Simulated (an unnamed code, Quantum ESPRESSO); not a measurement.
# 2H-MoSe2, 2 layers, AA' stacking: the dipole at a withheld member of a series

How the rows were computed: Quantum ESPRESSO 7.5, PBE, GBRV ultrasoft. Cell and atoms are relaxed without a field with a D3(BJ) correction and then held. Sawtooth field with dipole correction, 17 Å of vacuum in the starting cell, Fermi-Dirac smearing of 0.002 Ry; bands along a path at each field. The series steps the field along the normal.

```
field along the normal  dipole (e Å)
                 0 V/Å         0.000
              0.05 V/Å         0.029
               0.2 V/Å         0.116
               0.3 V/Å         0.174
               0.4 V/Å         0.233
```

To predict: What is the dipole at 0.1 V/Å?

By hand: The rows at 0.05 V/Å and 0.2 V/Å give a slope of (0.116 − (0.029))/(0.2 − (0.05)) = 0.58, so a straight line gives 0.058 e Å. A parabola through these and the row at 0 V/Å gives 0.058 e Å.

**The withheld run.** 0.058 e Å. The line misses by 0.000 and the parabola by 0.000 e Å. Both misses are under 5 % of the step from the nearer row.

Caveats: Ions are held; semilocal gaps are too small; in strong fields empty levels can belong to the vacuum; one stacking. Members without a usable value, or on the other side of zero field or charge, are not listed.

Measured cost of this study's runs, whether or not they are used above (PBE, MoSe2, 6 atoms), all on 4 MPI ranks of Arm Neoverse V2, shared host:

| program | run | k-mesh | cutoff | runs | wall time |
| --- | --- | --- | --- | --- | --- |
| Quantum ESPRESSO's pw.x | SCF | 12×12×1 | 40 Ry | 11 | 1.8 to 3.4 min each |
| Quantum ESPRESSO's pp.x | post-processing | – | – | 11 | 0.91 to 0.93 s each |
| Quantum ESPRESSO's pw.x | bands at fixed density | – | 40 Ry | 11 | 49 to 53 s each |

Each time is that of one step. Some steps read the files of earlier runs, which need not all be listed here.

[Logs are printed without paths, hosts, clocks, repeated set-up lines and the standing remarks that a program may print on its own settings, such as how far it seeks lower states.]
